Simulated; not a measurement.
# Stretching the linear Rh chain

Wanted: energy, moment and open channels of the linear Rh chain from 12 % compression to 30 % stretch.

Program: an electronic-structure code. Level of theory: DFT PBEsol, plane waves, PAW; relaxation of a chain's period, in the first sound run; inputs show where later runs differ. Results are calculated unless marked as measured.

**1. The starting structure**

The cell holds 1 atom: 1 Rh. Its edges and angles: a = 7.500 Å, b = 7.500 Å, c = 2.641 Å, α = 90.0°, β = 90.0°, γ = 90.0°. Vacuum lies along a and b. The structure's axis is c.

**2. Relaxing the period**

Band widths follow the bond lengths, so the chain is relaxed first. The atoms and the third cell vector are free; the box across stays fixed as vacuum. Moments are seeded so that a magnetic state can form if it lies lower. A Fermi-Dirac smearing is set since the result may be a metal. The pressure printed is a third of the stress's trace over the whole box, vacuum included; only the stress along the axis is relaxed.

Input file input.yaml:

```yaml
crystal:
  lattice:
    - [7.5, 0.0, 0.0]
    - [0.0, 7.5, 0.0]
    - [0.0, 0.0, 2.6412]
  atoms:
    - { symbol: Rh, position: [0.5, 0.5, 0.0], spin: 1.0 }
magnetization:
  spin_polarized: true
kpoints:
  mp_grid: { grid: [1, 1, 31] }
scf:
  occupations: { method: fermi_dirac, width: 0.05 }
hamiltonian:
  xc: pbesol
relax:
  cell: { fix: [a, b, alpha, beta, gamma] }
  max_steps: 60
```

Launch:

```bash
$ dft run input.yaml --threads 4 --pin off --max-ram 8192MiB --backend cpu --events-out ev --progress --plain --runs-dir out
```

Numbers of over 12 decimals in the logs are rounded to 6 here.

The log of the run:

```text
Engine: dft, x86_64-unknown-linux-gnu
Pseudopotentials: kind: paw
Pseudopotential: Rh, paw, valence charge 17, recommended cutoff 420 eV (normal), Rh.paw
Functional definition: PBEsol
  exchange = pbesol_x
  correlation = pbesol_c
Crystal: 1 atoms, lattice volume = 148.567 Å³
Basis set: ecut = 420 eV, 2929 PW (Γ), exchange–correlation on 108×108×36 points (8 copies of the dense FFT grid, shifted against one another)
Bands: 13, of which v1, the nominal top of the filled ones, is band 9 counted from 1 (8 counted from 0)
Symmetry: 16 space group operations
Space group: P4/mmm (ITA 123), of the structure as read, at distance tolerance 5.3e-5 Å
Magnetic group: BNS 123.339 (UNI 999), of the structure as read, at distance tolerance 5.3e-5 Å
k-points: 16 of 31
Non-local potential: Rh, projectors of the file, l = 0: 3, l = 1: 2, l = 2: 2, l = 3: 1
PAW form: soft (Blöchl's): semilocal exchange-correlation on the pseudo side does not see the compensation charge
PAW frozen core: Rh, regenerated for the run's functional, and the local potential with it (the file was generated under x = pbe(κ = 0.804, μ = 0.219515), c = pbe(β = 0.066725))
PAW one-centre angular grid: Rh, 590 points (default); XC on 64 Gauss nodes
Initial density: superposition of atomic densities (neutral atoms: chi_scale 0, normalization atom)
Starting moments: Σ|m| = 1 μB on 1 of 1 site
Initial wavefunctions: pseudopotential atomic-orbital guess
Functional: x = pbesol(κ = 0.804, μ = 0.123457), c = pbesol(β = 0.046)
iter 1 solved again at ethr=1.09e-3 eV; its pass at ethr=3.10e-3 eV (dr2=1.86e-1 eV) is discarded
SCF iter   1: F=—  HF=-6334.227310 eV  |F-HF|=—  |Δ(HF+E_count)|=         —  Δρ=1.03e-2 (↑1.03e-2 ↓8.53e-3)  dr2=1.90e-1  dr2_m=2.31e-2  M=1.127 μB ∫|m|=1.127 μB  β_m=0.30  ethr=1.09e-3  ⟨swp⟩=1.0  Hψ=2815  notcnv=0
Mixer restart at iter 1: flushing history
preconditioner: auto → LDOS  [metal: Δε(μ)=0.003 eV  Ē_g=5.299 eV  σ=0.050 eV  W_gap=0.01  n_scr=20 (ndim 8)  ℏωp=9.1 eV  f_vac=0.687  D(μ)=5.89/eV (n_scr^D=54)]
spin=Collinear: LDOS preconditioning applied to the charge; magnetization (m = ρ↑ − ρ↓) channel mixes plain (no charge-response kernel on spin).
SCF iter   2: F=—  HF=-6334.311870 eV  |F-HF|=—  |Δ(HF+E_count)|=         —  Δρ=1.59e-2 (↑1.28e-2 ↓1.59e-2)  dr2=5.46e-2  dr2_m=2.68e-1  M=1.802 μB ∫|m|=1.802 μB  β_m=0.30  ethr=1.09e-3  ⟨swp⟩=2.0  Hψ=467  notcnv=0
Mixer restart at iter 2: flushing history
SCF iter   3: F=—  HF=-6334.291996 eV  |F-HF|=—  |Δ(HF+E_count)|=   1.99e-2  Δρ=1.19e-2 (↑1.04e-2 ↓1.19e-2)  dr2=2.22e-2  dr2_m=1.65e-1  M=1.870 μB ∫|m|=1.870 μB  β_m=0.65  ethr=3.21e-4  ⟨swp⟩=2.0  Hψ=544  notcnv=0
SCF iter   4: F=—  HF=-6334.283467 eV  |F-HF|=—  |Δ(HF+E_count)|=   8.53e-3  Δρ=1.84e-3 (↑1.84e-3 ↓9.72e-4)  dr2=1.68e-3  dr2_m=2.39e-3  M=1.976 μB ∫|m|=1.976 μB  β_m=0.60  ethr=1.31e-4  ⟨swp⟩=2.5  Hψ=754  notcnv=0
SCF iter   5: F=—  HF=-6334.282815 eV  |F-HF|=—  |Δ(HF+E_count)|=   6.52e-4  Δρ=5.82e-4 (↑3.63e-4 ↓5.82e-4)  dr2=3.55e-4  dr2_m=2.50e-4  M=1.971 μB ∫|m|=1.972 μB  β_m=0.80  ethr=9.86e-6  ⟨swp⟩=2.7  Hψ=849  notcnv=0
SCF iter   6: F=—  HF=-6334.283063 eV  |F-HF|=—  |Δ(HF+E_count)|=   2.48e-4  Δρ=2.28e-4 (↑2.10e-4 ↓2.28e-4)  dr2=6.74e-5  dr2_m=5.50e-5  M=1.974 μB ∫|m|=1.974 μB  β_m=0.90  ethr=2.09e-6  ⟨swp⟩=2.1  Hψ=611  notcnv=0
SCF iter   7: F=—  HF=-6334.283152 eV  |F-HF|=—  |Δ(HF+E_count)|=   8.86e-5  Δρ=5.88e-5 (↑5.47e-5 ↓5.88e-5)  dr2=9.24e-6  dr2_m=2.81e-6  M=1.976 μB ∫|m|=1.976 μB  β_m=0.95  ethr=3.96e-7  ⟨swp⟩=2.0  Hψ=676  notcnv=0
SCF iter   8: F=—  HF=-6334.283155 eV  |F-HF|=—  |Δ(HF+E_count)|=   3.42e-6  Δρ=2.30e-5 (↑4.30e-6 ↓2.30e-5)  dr2=1.47e-7  dr2_m=2.00e-7  M=1.977 μB ∫|m|=1.977 μB  β_m=0.98  ethr=5.44e-8  ⟨swp⟩=2.0  Hψ=647  notcnv=0
SCF iter   9: F=—  HF=-6334.283156 eV  |F-HF|=—  |Δ(HF+E_count)|=   2.73e-7  Δρ=1.63e-5 (↑1.87e-6 ↓1.63e-5)  dr2=6.93e-8  dr2_m=1.03e-7  M=1.977 μB ∫|m|=1.977 μB  β_m=0.99  ethr=8.63e-10  ⟨swp⟩=2.4  Hψ=683  notcnv=0
SCF iter  10: F=—  HF=-6334.283156 eV  |F-HF|=—  |Δ(HF+E_count)|=   1.74e-7  Δρ=6.60e-6 (↑1.58e-6 ↓6.60e-6)  dr2=2.51e-8  dr2_m=1.31e-8  M=1.977 μB ∫|m|=1.977 μB  β_m=0.99  ethr=4.08e-10  ⟨swp⟩=2.0  Hψ=707  notcnv=0
SCF iter  11: F=-6334.283156 eV  HF=-6334.283156 eV  |F-HF|=3.22e-9  |Δ(HF+E_count)|=   2.31e-8  Δρ=8.91e-7 (↑7.66e-7 ↓8.91e-7)  dr2=1.43e-9  dr2_m=4.56e-10  M=1.977 μB ∫|m|=1.977 μB  ethr=1.48e-10  ⟨swp⟩=1.9  Hψ=1391  notcnv=0
SCF 1 converged in 11 iterations: F = -6334.283156 eV  dr2 = 1.43e-9
  greatest PAW one-centre occupation: 1.000 electrons in one spin orbital (limit 2), on the Rh atom at site 0 (counted from 0), in its partial waves of l = 0
relax step   1: F+E_penalty+E_count = -6334.28315577 eV  Δ(F+E_penalty+E_count) = +0.000e0 eV  max|allowed force component| = 0.000e0 eV/Å  Δτ_max = 0.0000 Å  P = -1.787 GPa  Ω = 148.567 Å³  fix = [a, b, alpha, beta, gamma]  reactions: a -0.130, b -0.130 GPa  (11 SCF iters, dr2 threshold 1.00e-7 eV, accepted)
Crystal: 1 atoms, lattice volume = 141.325 Å³
Basis set: ecut = 420 eV, 2769 PW (Γ), exchange–correlation on 108×108×36 points (8 copies of the dense FFT grid, shifted against one another)
Initial density: handed on by an earlier stage of this run
Starting moments: Σ|m| = 1 μB on 1 of 1 site; this step starts from the density that it was given
Initial wavefunctions: those handed on with the density
iter 1 solved again at ethr=2.01e-4 eV; its pass at ethr=3.10e-3 eV (dr2=3.41e-2 eV) is discarded
SCF iter   1: F=—  HF=-6334.558094 eV  |F-HF|=—  |Δ(HF+E_count)|=         —  Δρ=1.43e-2 (↑1.43e-2 ↓9.41e-3)  dr2=3.47e-2  dr2_m=1.70e-1  M=1.362 μB ∫|m|=1.363 μB  β_m=0.30  ethr=2.01e-4  ⟨swp⟩=1.0  Hψ=2989  notcnv=0
preconditioner: auto → LDOS  [metal: Δε(μ)=0.033 eV  Ē_g=5.797 eV  σ=0.050 eV  W_gap=0.16  n_scr=20 (ndim 8)  ℏωp=9.4 eV  f_vac=0.702  D(μ)=4.67/eV (n_scr^D=24)]
spin=Collinear: LDOS preconditioning applied to the charge; magnetization (m = ρ↑ − ρ↓) channel mixes plain (no charge-response kernel on spin).
SCF iter   2: F=—  HF=-6334.542308 eV  |F-HF|=—  |Δ(HF+E_count)|=   1.58e-2  Δρ=1.09e-2 (↑1.09e-2 ↓7.99e-3)  dr2=1.46e-2  dr2_m=1.09e-1  M=1.300 μB ∫|m|=1.300 μB  β_m=0.60  ethr=2.01e-4  ⟨swp⟩=2.2  Hψ=520  notcnv=0
SCF iter   3: F=—  HF=-6334.531928 eV  |F-HF|=—  |Δ(HF+E_count)|=   1.04e-2  Δρ=2.92e-3 (↑2.92e-3 ↓2.44e-3)  dr2=2.37e-3  dr2_m=7.60e-3  M=1.018 μB ∫|m|=1.019 μB  β_m=0.74  ethr=8.57e-5  ⟨swp⟩=2.4  Hψ=792  notcnv=0
[...]
SCF iter   9: F=-6334.833126 eV  HF=-6334.833126 eV  |F-HF|=1.09e-11  |Δ(HF+E_count)|=  1.36e-10  Δρ=1.18e-7 (↑6.66e-8 ↓1.18e-7)  dr2=7.34e-12  dr2_m=5.95e-12  M=0.389 μB ∫|m|=0.389 μB  ethr=9.66e-12  ⟨swp⟩=1.7  Hψ=1154  notcnv=0
SCF 3 converged in 9 iterations: F = -6334.833126 eV  dr2 = 7.34e-12
relax step   3: F+E_penalty+E_count = -6334.83312612 eV  Δ(F+E_penalty+E_count) = -2.930e-1 eV  max|allowed force component| = 0.000e0 eV/Å  Δτ_max = 0.0000 Å  P = -1.968 GPa  Ω = 134.082 Å³  energy of the carried Pulay correction = +5.451e-4 eV  fix = [a, b, alpha, beta, gamma]  reactions: a -0.141, b -0.141 GPa  (9 SCF iters, dr2 threshold 1.00e-7 eV, accepted)
[...]
relax step   4: F+E_penalty+E_count = -6335.01405339 eV  Δ(F+E_penalty+E_count) = -1.809e-1 eV  max|allowed force component| = 0.000e0 eV/Å  Δτ_max = 0.0000 Å  P = -0.734 GPa  Ω = 126.840 Å³  energy of the carried Pulay correction = +8.304e-4 eV  fix = [a, b, alpha, beta, gamma]  reactions: a -0.145, b -0.145 GPa  (9 SCF iters, dr2 threshold 1.00e-7 eV, accepted)
[...]
relax step   5: F+E_penalty+E_count = -6335.02407296 eV  Δ(F+E_penalty+E_count) = -1.002e-2 eV  max|allowed force component| = 0.000e0 eV/Å  Δτ_max = 0.0000 Å  P = +0.311 GPa  Ω = 123.111 Å³  energy of the carried Pulay correction = +9.810e-4 eV  fix = [a, b, alpha, beta, gamma]  reactions: a -0.148, b -0.148 GPa  (9 SCF iters, dr2 threshold 1.00e-7 eV, accepted)
[...]
relax step   6: F+E_penalty+E_count = -6335.02897937 eV  Δ(F+E_penalty+E_count) = -4.906e-3 eV  max|allowed force component| = 0.000e0 eV/Å  Δτ_max = 0.0000 Å  P = -0.088 GPa  Ω = 124.400 Å³  energy of the carried Pulay correction = +9.286e-4 eV  fix = [a, b, alpha, beta, gamma]  reactions: a -0.147, b -0.147 GPa  (9 SCF iters, dr2 threshold 1.00e-7 eV, accepted)
Basis set: ecut = 420 eV, 2463 PW (Γ), exchange–correlation on 108×108×30 points (8 copies of the dense FFT grid, shifted against one another)
Initial wavefunctions: pseudopotential atomic-orbital guess (no wavefunctions were taken with the density)
iter 1 solved again at ethr=3.93e-7 eV; its pass at ethr=3.10e-3 eV (dr2=6.67e-5 eV) is discarded
SCF iter   1: F=—  HF=-6335.026581 eV  |F-HF|=—  |Δ(HF+E_count)|=         —  Δρ=1.95e-4 (↑1.75e-4 ↓1.95e-4)  dr2=2.93e-5  dr2_m=5.44e-7  M=0.335 μB ∫|m|=0.335 μB  β_m=0.65  ethr=3.93e-7  ⟨swp⟩=3.1  Hψ=3482  notcnv=0
preconditioner: auto → LDOS  [metal: Δε(μ)=0.011 eV  Ē_g=7.011 eV  σ=0.050 eV  W_gap=0.05  n_scr=8 (ndim 8)  ℏωp=10.0 eV  f_vac=0.704  D(μ)=3.40/eV (n_scr^D=20)]
spin=Collinear: LDOS preconditioning applied to the charge; magnetization (m = ρ↑ − ρ↓) channel mixes plain (no charge-response kernel on spin).
SCF iter   2: F=—  HF=-6335.026582 eV  |F-HF|=—  |Δ(HF+E_count)|=   6.88e-7  Δρ=6.76e-5 (↑5.51e-5 ↓6.76e-5)  dr2=2.50e-6  dr2_m=1.98e-6  M=0.337 μB ∫|m|=0.337 μB  β_m=0.46  ethr=1.72e-7  ⟨swp⟩=2.5  Hψ=650  notcnv=0
SCF iter   3: F=—  HF=-6335.026584 eV  |F-HF|=—  |Δ(HF+E_count)|=   1.81e-6  Δρ=4.18e-5 (↑4.13e-5 ↓4.18e-5)  dr2=9.25e-7  dr2_m=1.03e-6  M=0.337 μB ∫|m|=0.337 μB  β_m=0.73  ethr=1.47e-8  ⟨swp⟩=1.8  Hψ=509  notcnv=0
SCF iter   4: F=—  HF=-6335.026586 eV  |F-HF|=—  |Δ(HF+E_count)|=   2.09e-6  Δρ=2.18e-5 (↑9.57e-6 ↓2.18e-5)  dr2=1.52e-7  dr2_m=2.17e-7  M=0.338 μB ∫|m|=0.338 μB  β_m=0.86  ethr=5.44e-9  ⟨swp⟩=2.0  Hψ=664  notcnv=0
SCF iter   5: F=—  HF=-6335.026586 eV  |F-HF|=—  |Δ(HF+E_count)|=   1.00e-7  Δρ=6.98e-6 (↑6.06e-6 ↓6.98e-6)  dr2=3.90e-8  dr2_m=2.85e-8  M=0.338 μB ∫|m|=0.338 μB  β_m=0.81  ethr=8.95e-10  ⟨swp⟩=2.0  Hψ=670  notcnv=0
SCF iter   6: F=—  HF=-6335.026586 eV  |F-HF|=—  |Δ(HF+E_count)|=   2.24e-8  Δρ=1.16e-6 (↑1.16e-6 ↓7.60e-7)  dr2=6.94e-10  dr2_m=6.93e-10  M=0.338 μB ∫|m|=0.338 μB  β_m=0.90  ethr=2.29e-10  ⟨swp⟩=2.1  Hψ=664  notcnv=0
SCF iter   7: F=—  HF=-6335.026586 eV  |F-HF|=—  |Δ(HF+E_count)|=   1.07e-7  Δρ=7.06e-7 (↑3.54e-7 ↓7.06e-7)  dr2=2.75e-10  dr2_m=1.80e-10  M=0.338 μB ∫|m|=0.338 μB  β_m=0.87  ethr=4.08e-12  ⟨swp⟩=2.2  Hψ=724  notcnv=0
SCF iter   8: F=—  HF=-6335.026586 eV  |F-HF|=—  |Δ(HF+E_count)|=  1.97e-10  Δρ=1.10e-7 (↑7.50e-8 ↓1.10e-7)  dr2=1.63e-11  dr2_m=2.70e-12  M=0.338 μB ∫|m|=0.338 μB  β_m=0.85  ethr=1.62e-12  ⟨swp⟩=2.3  Hψ=676  notcnv=0
SCF iter   9: F=—  HF=-6335.026586 eV  |F-HF|=—  |Δ(HF+E_count)|=  1.00e-11  Δρ=2.33e-8 (↑1.88e-8 ↓2.33e-8)  dr2=2.46e-13  dr2_m=2.75e-13  M=0.338 μB ∫|m|=0.338 μB  β_m=0.92  ethr=1.00e-12  ⟨swp⟩=1.4  Hψ=430  notcnv=0
SCF iter  10: F=-6335.026586 eV  HF=-6335.026586 eV  |F-HF|=1.82e-12  |Δ(HF+E_count)|=  3.64e-12  Δρ=1.02e-8 (↑5.35e-9 ↓1.02e-8)  dr2=1.38e-13  dr2_m=1.49e-14  M=0.338 μB ∫|m|=0.338 μB  ethr=1.00e-12  ⟨swp⟩=3.7  Hψ=1592  notcnv=0
SCF 7 converged in 10 iterations: F = -6335.026586 eV  dr2 = 1.38e-13
relax step   7: F+E_penalty+E_count = -6335.02658592 eV  Δ(F+E_penalty+E_count) = +2.393e-3 eV  max|allowed force component| = 0.000e0 eV/Å  Δτ_max = 0.0000 Å  P = -0.086 GPa  Ω = 124.400 Å³  fix = [a, b, alpha, beta, gamma]  reactions: a -0.143, b -0.143 GPa  stress off target by 2.94e-2 GPa on what of the cell is left free  SCF on the basis re-selected at this cell (its energy is not comparable with the rows above)  (10 SCF iters)
basis re-selected at this cell: Δ(F+E_penalty+E_count) = +2.393e-3 eV, ΔP = +0.003 GPa vs the last step (what re-selecting the basis moved, of the pressure what is left beyond the Pulay correction that the steps carried, after the strain that the cell walked since its last selection, with what the two solves' SCF thresholds leave and, on support functions, any second-order correction that the steps lacked; it is no measure of the basis error at this ecutwfc). The dense FFT grid was sized anew with the basis: this SCF ran on 54×54×15 points, the steps before it on 54×54×18, so part of this shift can come from that change (see relax.cell in the input reference). [rest of the remark cut]
SCF converged after 10 iterations
Magnetization: 0.3382 μB (8.6691 up, 8.3309 down)
Absolute magnetization: 0.3383 μB (∫|ρ↑−ρ↓|, with the PAW one-centre terms)
Spin contamination: 0.0018 ħ² per cell (⟨S²⟩ above its minimum at these occupations)
Per-site moments (μB) at R_I (Å): [(0.252280, 0.912265)]
Free energy (F): -6335.026586 eV
Harris-Foulkes:  -6335.026586 eV  (|F-HF|=1.82e-12)
Internal energy: -6335.000641 eV  (E = F + TS)
E sigma→0 (E₀):  -6335.013613 eV
Entropy (-TS):   -0.025945 eV (-25.945 meV/atom)
Fermi energy:    -2.374541 eV
--- Per-component energies (eV) ---
  E_band       = -487.813295
  E_kinetic    = 573.388568
  E_local      = -5408.732652  (includes V_loc(G=0)·N_el)
  E_nonlocal   = 362.983268
  E_hartree    = 2266.596753
  E_xc         = -216.566914
  E_vxc        = -272.461986  (∫ρ·V_xc dr)
  E_paw        = -3526.715265  (= ΣΔE_a)
  E_vpaw       = -276.184883  (= ΣTr[D̂ρ^β])
  E_aug_tail   = 0.000862  (compensation charges beyond the density's cutoff)
  E_ewald      = -386.231461
  E_core_change = 0.276200  (= ΣΔE_core)
  E_smearing   = -0.025945  (= −TS)
  E_closure    = 0.000000  (closes the sum)
  Σ components = -6335.026586   (vs F -6335.026586, Δ=0.00e0)
--- Forces (eV/Å), atoms counted from 1 ---
  atom   1  Rh     0.00000000    -0.00000000     0.00000000
  max |Σ_I F_I| component: 1.26e-28 eV/Å
--- Stress (GPa, compression-positive) ---
       -0.143133       0.000000       0.000000
        0.000000      -0.143133       0.000000
        0.000000       0.000000       0.029411
  P = ⅓ Tr σ = -0.0856 GPa (-0.856 kbar)
--- Relaxed structure (6 steps of the walk, 6 accepted, 1 SCFs on fresh bases) ---
  F+E_penalty+E_count = -6335.02658592 eV   max|allowed force component| = 0.000e0 eV/Å   (the final SCF, on the basis selected at the relaxed cell)
  cell:  # Å, volume = 124.3998 Å³
    - [7.5, 0.0, 0.0]
    - [0.0, 7.5, 0.0]
    - [0.0, 0.0, 2.211551]
  atoms:
    - { symbol: Rh, position: [0.5, 0.5, 0.0] }
```

It took 27 s on 4 threads of Intel Xeon Platinum 8375C at 2.90GHz (Ice Lake), shared host; peak memory 0.47 GiB; 54 s of CPU time.

Step by step:

```csv
step,energy less that of the first step (eV),largest force component (eV/Å),pressure (GPa),volume (Å³)
1,0.0000,0.0000,-1.79,148.57
2,-0.2570,0.0000,-2.39,141.32
3,-0.5500,0.0000,-1.97,134.08
4,-0.7309,0.0000,-0.73,126.84
5,-0.7409,0.0000,0.31,123.11
6,-0.7458,0.0000,-0.09,124.40
7*,-0.7434,0.0000,-0.09,124.40
```

Relaxation steps marked * repeat the geometry before them on a plane-wave basis chosen anew for their cell, so energy and pressure can jump there.

```csv
cell as run,before,after,change
c (Å),2.641,2.212,-16.3 %
```

The relaxed structure:

```xyz
1
Lattice="7.5000 0.0000 0.0000 0.0000 7.5000 0.0000 0.0000 0.0000 2.2116" Properties=species:S:1:pos:R:3
Rh    3.7500    3.7500    0.0000
```

Numbers from this step:

* energy at zero smearing: -6335.0136 eV
* total moment: 0.3382 μB
* absolute moment: 0.3383 μB
* cell length along the wire: 2.212 Å

Site moment by atom:

```csv
atom,site moment (μB)
Rh1,0.252
```

The cell's length comes to 2.212 Å with an absolute moment of 0.34 μB a cell. That is -16 % against the start, more than a small adjustment.

The cell shrank by 16.3 % in its periodic edges.

(Part 1 of 3 ends here.)

[Logs are printed without paths, hosts, clocks, repeated set-up lines and the standing remarks that a program may print on its own settings, such as how far it seeks lower states.]

[Hosts, paths, dates, database ids (printed as entryN), source tags and the programs' standing remarks are cut or masked in the printed files.]
